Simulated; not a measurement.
# How many bands does the GW gap of Zn5CdTe6 (zincblende [001] superlattice) need?

How do accuracy and time trade against each other in G0W0 on Zn5CdTe6 (zincblende [001] superlattice)?

Method: G0W0 on PBEsol, plane waves, PAW; PAW set soft_1.

## 1. Set-up

The cell holds 12 atoms: 1 Cd, 6 Te and 5 Zn. Its edges and angles: a = 4.334 Å, b = 4.335 Å, c = 18.452 Å, α = 90.0°, β = 90.0°, γ = 90.0°. It derives from CdTe. Regions: CdTe, 2 atoms (1 Cd and 1 Te); ZnTe, 10 atoms (5 Zn and 5 Te). The structure's axis is c.

The structure was relaxed with PBEsol. The runs that relaxed it are not among those shown. Spin-orbit coupling is left out unless a step names it.

## 2. 365 empty bands, screening to 60 eV

G0W0 replaces the xc potential by the self-energy, built once from these orbitals. Only a window of levels is corrected, while the sums run over the empty bands that the input names. This step takes PAW set soft_1 files.

File input.yaml:

```yaml
crystal:
  lattice:
    - [4.3341888923, 0.0, 0.0]
    - [0.0, 4.3351536061, 0.0]
    - [0.0, 0.0, 18.4523581631]
  atoms:
    - { symbol: Cd, position: [0.0, 0.0, 0.0486715629] }
    - { symbol: Te, position: [0.5, 0.0, 0.1433137041] }
    - { symbol: Zn, position: [0.5, 0.5, 0.2239572239] }
    - { symbol: Te, position: [0.0, 0.5, 0.3052203983] }
    - { symbol: Zn, position: [0.0, 0.0, 0.3864153076] }
    - { symbol: Te, position: [0.5, 0.0, 0.4676057987] }
    - { symbol: Zn, position: [0.5, 0.5, 0.5487605101] }
    - { symbol: Te, position: [0.0, 0.5, 0.6299276784] }
    - { symbol: Zn, position: [0.0, 0.0, 0.7110717688] }
    - { symbol: Te, position: [0.5, 0.0, 0.7922500557] }
    - { symbol: Zn, position: [0.5, 0.5, 0.8734602643] }
    - { symbol: Te, position: [0.0, 0.5, 0.9540919865] }
kpoints:
  mp_grid: { grid: [4, 4, 2] }
hamiltonian:
  xc: pbesol
  pseudopotentials: { kind: paw, paw: { folder: soft_1 }, xc_functional: pbe }
scf:
  occupations: { method: fixed }
gw:
  n_empty_bands: 365
  ecut_chi: 60
  qp_bands: [v4, c4]
  qp_kpoints: band_edges
  screening: { model: contour_deformation }
```

The run is started by

```sh
$ dft run input.yaml --threads 2 --pin off --max-ram 73728MiB --backend cuda --events-out ev --progress --plain --runs-dir out --devices 1 --max-vram 13GiB
```

Numbers of over 12 decimals in the logs are rounded to 6 here.

Log:

```text
GPUs: using 1 of 1 available (devices: 1).
Engine: dft, x86_64-unknown-linux-gnu
Pseudopotentials: kind: paw
Pseudopotential: Cd, paw, valence charge 20, recommended cutoff 420 eV (normal), soft_1/Cd.paw
Pseudopotential: Te, paw, valence charge 16, recommended cutoff 420 eV (normal), soft_1/Te.paw
Pseudopotential: Zn, paw, valence charge 12, recommended cutoff 420 eV (normal), soft_1/Zn.paw
Functional definition: PBEsol
  exchange = pbesol_x
  correlation = pbesol_c
device memory: the entry about to start is reckoned to put 3.7 GiB on a device that reports 53.9 GiB free (of which the cap on the GPU budget leaves the run 13.0 GiB)
GPU FFT provider: cuFFT
GPU libraries: cuBLAS 13.8.2, cuFFT 12.4.0, cuSOLVER 12.3.4
Crystal: 12 atoms, lattice volume = 346.708 Å³
Basis set: ecut = 420 eV, 6765 PW (Γ)
Bands: 106, of which v1, the nominal top of the filled ones, is band 88 counted from 1 (87 counted from 0)
Symmetry: 4 space group operations
Space group: Pmm2 (ITA 25), of the structure as read, at distance tolerance 7.0e-5 Å
k-points: 18 of 32
Non-local potential: Cd, projectors of the file, l = 0: 3, l = 1: 2, l = 2: 2, l = 3: 1
Non-local potential: Te, projectors of the file, l = 0: 2, l = 1: 2, l = 2: 2, l = 3: 1
Non-local potential: Zn, projectors of the file, l = 0: 2, l = 1: 2, l = 2: 3, l = 3: 1
PAW form: soft (Blöchl's): semilocal exchange-correlation on the pseudo side does not see the compensation charge
PAW frozen core: Cd, regenerated for the run's functional, and the local potential with it (the file was generated under x = pbe(κ = 0.804, μ = 0.219515), c = pbe(β = 0.066725))
PAW frozen core: Te, regenerated for the run's functional, and the local potential with it (the file was generated under x = pbe(κ = 0.804, μ = 0.219515), c = pbe(β = 0.066725))
PAW frozen core: Zn, regenerated for the run's functional, and the local potential with it (the file was generated under x = pbe(κ = 0.804, μ = 0.219515), c = pbe(β = 0.066725))
PAW one-centre angular grid: Cd, 590 points (default); XC on 64 Gauss nodes
PAW one-centre angular grid: Te, 590 points (default); XC on 64 Gauss nodes
PAW one-centre angular grid: Zn, 590 points (default); XC on 64 Gauss nodes
Initial density: superposition of atomic densities (chi_scale 0.1, normalization cell, long waves kept (reshape's long-wave potential 0.34 eV rms))
Initial wavefunctions: pseudopotential atomic-orbital guess
GPU buffer pool allocated for 112500 grid points (all kernels)
GPU transforms: local potential and band sums: pruned to the plane-wave sphere, on 30×30×125
Functional: x = pbesol(κ = 0.804, μ = 0.123457), c = pbesol(β = 0.046)
SCF iter   1: F=—  HF=-66003.154417 eV  |F-HF|=—  |Δ(HF+E_count)|=         —  Δρ=2.47e-2  dr2=2.03e0  ethr=3.10e-3  ⟨swp⟩=4.9  Hψ=6669  notcnv=0  defer=272
preconditioner: auto → Resta (q_TF=auto, 2.437 Å⁻¹)  ε∞=4.8  [insulator: Δε(μ)=0.893 eV  Ē_g=10.571 eV  n_scr=86 (ndim 8)  ℏωp=20.7 eV  f_vac=0.064  ε∞_Penn≈4.8]
SCF iter   2: F=—  HF=-66002.844218 eV  |F-HF|=—  |Δ(HF+E_count)|=   3.10e-1  Δρ=1.18e-2  dr2=3.72e-1  ethr=1.15e-3  ⟨swp⟩=2.3  Hψ=3123  notcnv=0  defer=274
SCF iter   3: F=—  HF=-66002.839699 eV  |F-HF|=—  |Δ(HF+E_count)|=   4.52e-3  Δρ=5.90e-3  dr2=7.86e-2  ethr=2.11e-4  ⟨swp⟩=2.0  Hψ=2686  notcnv=0  defer=279
SCF iter   4: F=—  HF=-66002.830542 eV  |F-HF|=—  |Δ(HF+E_count)|=   9.16e-3  Δρ=3.15e-3  dr2=2.35e-2  ethr=4.47e-5  ⟨swp⟩=2.2  Hψ=2762  notcnv=0  defer=284
SCF iter   5: F=—  HF=-66002.825555 eV  |F-HF|=—  |Δ(HF+E_count)|=   4.99e-3  Δρ=6.20e-4  dr2=1.90e-3  ethr=1.33e-5  ⟨swp⟩=2.2  Hψ=2791  notcnv=0  defer=285
SCF iter   6: F=—  HF=-66002.826860 eV  |F-HF|=—  |Δ(HF+E_count)|=   1.30e-3  Δρ=2.42e-4  dr2=3.23e-4  ethr=1.08e-6  ⟨swp⟩=2.0  Hψ=2712  notcnv=0  defer=287
SCF iter   7: F=—  HF=-66002.827251 eV  |F-HF|=—  |Δ(HF+E_count)|=   3.91e-4  Δρ=1.19e-4  dr2=5.74e-5  ethr=1.84e-7  ⟨swp⟩=2.0  Hψ=3280  notcnv=0  defer=275
SCF iter   8: F=—  HF=-66002.827288 eV  |F-HF|=—  |Δ(HF+E_count)|=   3.66e-5  Δρ=3.66e-5  dr2=3.51e-6  ethr=3.26e-8  ⟨swp⟩=2.0  Hψ=3287  notcnv=0  defer=215
SCF iter   9: F=—  HF=-66002.827289 eV  |F-HF|=—  |Δ(HF+E_count)|=   1.79e-6  Δρ=2.12e-5  dr2=9.10e-7  ethr=1.99e-9  ⟨swp⟩=2.0  Hψ=3287  notcnv=0  defer=215
SCF iter  10: F=—  HF=-66002.827290 eV  |F-HF|=—  |Δ(HF+E_count)|=   5.93e-7  Δρ=1.02e-5  dr2=1.92e-7  ethr=5.17e-10  ⟨swp⟩=2.0  Hψ=2672  notcnv=0  defer=216
SCF iter  11: F=-66002.827290 eV  HF=-66002.827290 eV  |F-HF|=1.87e-8  |Δ(HF+E_count)|=   5.11e-8  Δρ=4.01e-6  dr2=3.72e-8  ethr=5.68e-11  ⟨swp⟩=14.8  Hψ=9521  notcnv=0
SCF 1 converged in 11 iterations: F = -66002.827290 eV  dr2 = 3.72e-8
  greatest PAW one-centre occupation: 1.000 electrons in one spin orbital (limit 2), on the Cd atom at site 0 (counted from 0), in its partial waves of l = 0
device memory: the entry about to start is reckoned to put 4.2 GiB (of the 4.5 GiB reckoned in all, the device holds 0.2 GiB already) on a device that reports 53.2 GiB free (of which the cap on the GPU budget leaves the run 12.8 GiB)
NSCF: frozen V_eff on 18 k-points
the band table was solved once the SCF had ended and its energy, with any forces and stress, was formed, with the checks that follow a solve (8415 applications of the Hamiltonian). They found nothing against the state; the energy, forces and stress were not computed again (output.eigenvalues in the input reference)
device memory: the entry about to start is reckoned to put 5.5 GiB on a device that reports 53.4 GiB free (of which the cap on the GPU budget leaves the run 13.0 GiB)
NSCF: frozen V_eff on 18 k-points
G₀W₀ screening: q 1/18
[... further progress lines ...]
SCF converged after 11 iterations
Free energy (F): -66002.827290 eV
Harris-Foulkes:  -66002.827290 eV  (|F-HF|=1.87e-8)
Internal energy: -66002.827290 eV  (E = F + TS)
E sigma→0 (E₀):  -66002.827290 eV
Fermi energy:    7.169331 eV
--- Per-component energies (eV) ---
  E_band       = -2138.658664
  E_kinetic    = 2215.489888
  E_local      = -25361.606963  (includes V_loc(G=0)·N_el)
  E_nonlocal   = 4642.895337
  E_hartree    = 11239.151375
  E_xc         = -1269.666680
  E_vxc        = -1059.575849  (∫ρ·V_xc dr)
  E_paw        = -40903.320741  (= ΣΔE_a)
  E_vpaw       = -5054.169351  (= ΣTr[D̂ρ^β])
  E_aug_tail   = -0.000394  (compensation charges beyond the density's cutoff)
  E_ewald      = -16572.346719
  E_core_change = 6.577607  (= ΣΔE_core)
  E_smearing   = -0.000000  (= −TS)
  E_closure    = 0.000000  (closes the sum)
  Σ components = -66002.827290   (vs F -66002.827290, Δ=0.00e0)
--- Band table (eV; the first three rows and the last of 18) ---
  k-point 0: bands = [... 84 lower, 6.5009, 7.1133, 7.1678, 7.1693, 8.2336, 9.2488, 9.3095, 9.4922, ... 14 higher]
  k-point 1: bands = [... 84 lower, 6.8824, 6.8834, 6.9944, 6.9966, 8.9919, 9.0401, 9.2291, 9.3011, ... 14 higher]
  k-point 2: bands = [... 84 lower, 6.5155, 6.5360, 6.5822, 6.9677, 9.1934, 9.2808, 9.6598, 9.7330, ... 14 higher]
  k-point 17: bands = [... 84 lower, 4.8258, 4.8505, 4.8889, 4.8903, 9.6454, 9.7899, 9.8004, 9.8016, ... 14 higher]
--- G₀W₀: contour deformation, 7 samples at zero and on the imaginary axis and 1 off it, 32 q-points, 365 empty bands' worth ---
  eigenvalues of the whole cell's RPA ε∞ on this k-mesh (on a slab, of 1 + 4πα/V) = 10.4160, 12.7052, 12.7119; static W/v taken at q = 0 is 0.074794
  gw.qp_kpoints: band_edges: 12 of 18 stored k-points solved, in 1 pass; an edge of the gap read off the rows below is read off those points alone
    valence top: of the k-points left out ik 8 came nearest to being solved in a further pass, in band 88 (counted from 1, as in the quasiparticle table): it holds the edge there only if its correction is more favourable than any solved in that band by at least 0.819 eV; those differ by 0.119 eV
    conduction bottom: of the k-points left out ik 15 came nearest to being solved in a further pass, in band 90 (counted from 1, as in the quasiparticle table): it holds the edge there only if its correction is more favourable than any solved in that band by at least 1.056 eV; those differ by 0.478 eV
    ik  band        ε_KS         Σx   Σc(E_QP)       V_xc       Z   E_QP_lin       E_QP  E_QP is
     0    85      6.5009   -17.7755     1.8940   -15.5695  0.7618     6.1865     6.1889  root
     0    86      7.1133   -18.5355     1.4725   -16.8243  0.7724     6.8737     6.8747  root
     0    87      7.1678   -18.8156     1.7500   -16.8072  0.7692     6.9080     6.9093  root
     0    88      7.1693   -18.8144     1.7499   -16.8062  0.7692     6.9097     6.9111  root
     0    89      8.2336   -10.2293    -3.3639   -14.3667  0.7883     9.0237     9.0071  root
     0    90      9.2488    -8.2136    -3.4807   -12.1130  0.7797     9.6717     9.6676  root
     0    91      9.3095    -7.2990    -3.4982   -11.1317  0.7834     9.6464     9.6439  root
     0    92      9.4922    -7.3535    -3.5226   -11.2300  0.7835     9.8489     9.8460  root
     1    85      6.8824   -18.5731     1.8161   -16.4595  0.7666     6.5830     6.5849  root
     1    86      6.8834   -18.5750     1.8161   -16.4615  0.7666     6.5841     6.5861  root
     1    87      6.9944   -18.3266     1.7635   -16.3031  0.7672     6.7329     6.7344  root
     1    88      6.9966   -18.3244     1.7634   -16.3011  0.7672     6.7352     6.7367  root
     1    89      8.9919   -11.0984    -3.1135   -14.8428  0.7800     9.6330     9.6229  root
     1    90      9.0401   -10.7118    -3.3014   -14.7112  0.7799     9.7515     9.7380  root
     1    91      9.2291    -8.2045    -3.4609   -12.0831  0.7804     9.6509     9.6468  root
     1    92      9.3011    -7.4786    -3.4793   -11.3059  0.7836     9.6518     9.6491  root
     2    85      6.5155   -17.8215     1.7085   -15.8280  0.7660     6.2287     6.2305  root
     2    86      6.5360   -17.8929     1.9054   -15.6834  0.7624     6.2297     6.2319  root
     2    87      6.5822   -17.7727     1.6846   -15.8117  0.7665     6.3041     6.3058  root
     2    88      6.9677   -18.4166     1.8013   -16.3537  0.7669     6.7047     6.7062  root
     2    89      9.1934    -9.1085    -3.4968   -13.2295  0.7815     9.8276     9.8176  root
     2    90      9.2808    -9.1164    -3.5415   -13.2980  0.7808     9.9317     9.9209  root
     2    91      9.6598    -8.5898    -3.6242   -12.7541  0.7773    10.2077    10.1999  root
     2    92      9.7330    -8.9096    -3.6474   -13.1391  0.7761    10.3247    10.3150  root
[...]
17    85      4.8258   -16.0314     2.2922   -13.3634  0.7366     4.4450     4.4500  root
    17    86      4.8505   -16.2496     2.2729   -13.5833  0.7421     4.4522     4.4571  root
    17    87      4.8889   -15.7175     2.1702   -13.1864  0.7433     4.5240     4.5281  root
    17    88      4.8903   -15.7152     2.1695   -13.1849  0.7433     4.5255     4.5296  root
    17    89      9.6454    -8.7746    -3.5005   -12.7447  0.7799    10.1205    10.1151  root
    17    90      9.7899    -8.5706    -3.5111   -12.5449  0.7785    10.2583    10.2530  root
    17    91      9.8004    -6.6938    -3.4708   -10.4159  0.7880    10.0531    10.0517  root
    17    92      9.8016    -6.6928    -3.4710   -10.4150  0.7880    10.0542    10.0528  root
```

It took 2.1 min on 1 × NVIDIA H100 80GB HBM3 (shared by 6 runs) with 2 threads of AMD EPYC 7R13 (Zen 3), shared host; peak memory 2.6 GiB; 3.1 min of CPU time.

The column dr2 measures how far the density is from self-consistency, as an energy; F and HF (Harris–Foulkes) agree once it is small.

This step gave:

```yaml
bands_summed: 453
rpa_eps_infinity_on_this_mesh_eigenvalues: 10.42, 12.71, 12.71
plane_waves_in_the_screening_matrix: 347
q_points_in_the_mesh: 32
g0w0_gap_on_the_mesh: 2.096 eV
k_of_the_valence_top: 0, 0, 0
k_of_the_conduction_bottom: 0, 0, 0
starting_gap_on_the_mesh: 1.064 eV
z_at_the_valence_top: 0.7692
z_at_the_conduction_bottom: 0.7883
least_direct_g0w0_gap_on_the_computed_points: 2.096 eV
```

The gap on the mesh goes from 1.06 eV to 2.10 eV, a correction of +1.03 eV. Between the two edge states, bare exchange in place of the xc potential would open the gap by 6.15 eV, and correlation takes back 5.11 eV.

## 3. 1446 empty bands, screening to 150 eV

Bands and screening cutoff are moved together, since each hides the error of the other.

input.yaml: that of step 2 with these lines changed.

```diff
@@ -26,4 +26,4 @@
 gw:
-  n_empty_bands: 365
-  ecut_chi: 60
+  n_empty_bands: 1446
+  ecut_chi: 150.0
   qp_bands: [v4, c4]
```

Log:

```text
GPUs: using 1 of 1 available (devices: 1).
[...]
GPU FFT provider: cuFFT
GPU libraries: cuBLAS 13.8.2, cuFFT 12.4.0, cuSOLVER 12.3.4
Crystal: 12 atoms, lattice volume = 346.708 Å³
Basis set: ecut = 420 eV, 6765 PW (Γ)
Bands: 106, of which v1, the nominal top of the filled ones, is band 88 counted from 1 (87 counted from 0)
[... 1 set-up line as in the run before ...]
[...]
k-points: 18 of 32
[...]
GPU buffer pool allocated for 112500 grid points (all kernels)
[...]
SCF iter   1: F=—  HF=-66003.154417 eV  |F-HF|=—  |Δ(HF+E_count)|=         —  Δρ=2.47e-2  dr2=2.03e0  ethr=3.10e-3  ⟨swp⟩=4.9  Hψ=6669  notcnv=0  defer=272
[...]
SCF iter  11: F=-66002.827290 eV  HF=-66002.827290 eV  |F-HF|=1.87e-8  |Δ(HF+E_count)|=   5.11e-8  Δρ=4.01e-6  dr2=3.72e-8  ethr=5.68e-11  ⟨swp⟩=14.8  Hψ=9521  notcnv=0
SCF 1 converged in 11 iterations: F = -66002.827290 eV  dr2 = 3.72e-8
[...]
NSCF: frozen V_eff on 18 k-points
[...]
G₀W₀ screening: q 1/18
[... further progress lines ...]
SCF converged after 11 iterations
Free energy (F): -66002.827290 eV
[...]
Internal energy: -66002.827290 eV  (E = F + TS)
E sigma→0 (E₀):  -66002.827290 eV
Fermi energy:    7.169331 eV
[...]
--- Band table (eV; the first three rows and the last of 18) ---
  k-point 0: bands = [... 84 lower, 6.5009, 7.1133, 7.1678, 7.1693, 8.2336, 9.2488, 9.3095, 9.4922, ... 14 higher]
  k-point 1: bands = [... 84 lower, 6.8824, 6.8834, 6.9944, 6.9966, 8.9919, 9.0401, 9.2291, 9.3011, ... 14 higher]
  k-point 2: bands = [... 84 lower, 6.5155, 6.5360, 6.5822, 6.9677, 9.1934, 9.2808, 9.6598, 9.7330, ... 14 higher]
  k-point 17: bands = [... 84 lower, 4.8258, 4.8505, 4.8889, 4.8903, 9.6454, 9.7899, 9.8004, 9.8016, ... 14 higher]
[...]
0    85      6.5009   -17.7755     1.5708   -15.5695  0.7589     5.8535     5.8657  root
     0    86      7.1133   -18.5355     1.1281   -16.8243  0.7688     6.5224     6.5303  root
     0    87      7.1678   -18.8156     1.3970   -16.8072  0.7657     6.5467     6.5564  root
     0    88      7.1693   -18.8144     1.3968   -16.8062  0.7657     6.5484     6.5580  root
     0    89      8.2336   -10.2293    -3.7889   -14.3667  0.7867     8.5843     8.5821  root
     0    90      9.2488    -8.2136    -3.7089   -12.1130  0.7784     9.4401     9.4394  root
     0    91      9.3095    -7.2990    -3.6978   -11.1317  0.7824     9.4447     9.4443  root
     0    92      9.4922    -7.3535    -3.7344   -11.2300  0.7825     9.6346     9.6342  root
[...]
17    89      9.6454    -8.7746    -3.7792   -12.7447  0.7780     9.8371     9.8364  root
    17    90      9.7899    -8.5706    -3.7639   -12.5449  0.7770    10.0013    10.0003  root
    17    91      9.8004    -6.6938    -3.6531   -10.4159  0.7870     9.8695     9.8694  root
    17    92      9.8016    -6.6928    -3.6532   -10.4150  0.7870     9.8707     9.8706  root
```

Wall time 7.5 min (1 × NVIDIA H100 80GB HBM3 (shared by 6 runs) with 2 threads); peak memory 10 GiB.

This step gave:

- bands summed: 1534
- RPA ε∞ on this mesh (eigenvalues): 10.43, 12.72, 12.72
- plane waves in the screening matrix: 1457
- q-points in the mesh: 32
- G0W0 gap on the mesh: 2.024 eV
- k of the valence top: 0, 0, 0
- k of the conduction bottom: 0, 0, 0
- starting gap on the mesh: 1.064 eV
- Z at the valence top: 0.7657
- Z at the conduction bottom: 0.7867
- least direct G0W0 gap on the computed points: 2.024 eV

Against the run with 4×4×2 mesh, 365 empty bands, screening to 60 eV, PAW set soft_1 files, the gap moves by −0.07 eV.

## 4. Side by side

Times are wall times on 1 × NVIDIA H100 80GB HBM3 (shared by 6 runs) with 2 threads of AMD EPYC 7R13 (Zen 3), shared host, good to a factor of about two.

| mesh | files | frequency | bands summed | cutoff (eV) | start (eV) | G0W0 (eV) | time | host memory (GiB) |
| --- | --- | --- | --- | --- | --- | --- | --- | --- |
| 4×4×2 | PAW set soft_1 | contour deformation | 453 | 60 | 1.064 | 2.096 | 2.1 min | 2.6 |
| 4×4×2 | PAW set soft_1 | contour deformation | 1534 | 150 | 1.064 | 2.024 | 7.5 min | 10 |

How the two edges are built up, in eV (the quasiparticle level is the starting level plus Σx plus Σc less Vxc):

| run | edge | start | Σx | Σc | Vxc | Z | QP |
| --- | --- | --- | --- | --- | --- | --- | --- |
| 453 bands | valence top | 7.17 | -18.81 | 1.75 | -16.81 | 0.77 | 6.91 |
| 453 bands | conduction bottom | 8.23 | -10.23 | -3.36 | -14.37 | 0.79 | 9.01 |
| 1534 bands | valence top | 7.17 | -18.81 | 1.40 | -16.81 | 0.77 | 6.56 |
| 1534 bands | conduction bottom | 8.23 | -10.23 | -3.79 | -14.37 | 0.79 | 8.58 |

## 5. What came out

* 453 bands, 60 eV: 2.096 eV
* 1534 bands, 150 eV: 2.024 eV
* estimated limit in bands and cutoff: 1.99 eV
* mesh and start: 4×4×2, PBEsol

In words: A line in one over the bands through the two rungs gives 1.99 eV, −0.03 eV from the top rung; with two points alone it is an unchecked estimate. The rungs stand 0.10 eV (453 bands) and 0.03 eV (1534 bands) from it. From 453 to 1534 bands the gap moves by −0.07 eV while the time grows 3.5-fold. Σc changes by −0.35 eV at the valence top and −0.42 eV at the conduction bottom, so the levels themselves move more than the gap between them. The many-body steps are scalar-relativistic: spin-orbit coupling is not in them.

[Paths, hosts, dates, memory and timing lines, banners, echoed tables and standing remarks are left out of the program output.]

[Logs are printed without paths, hosts, clocks, repeated set-up lines and the standing remarks that a program may print on its own settings, such as how far it seeks lower states.]

[Runs of the session that timed out or met a known fault of the program may be left out.]

[Cells called generated may have been cut or substituted from an entry of the Crystallography Open Database or the Materials Project.]

[Hosts, paths, dates, database ids (printed as entryN), source tags and the programs' standing remarks are cut or masked in the printed files.]
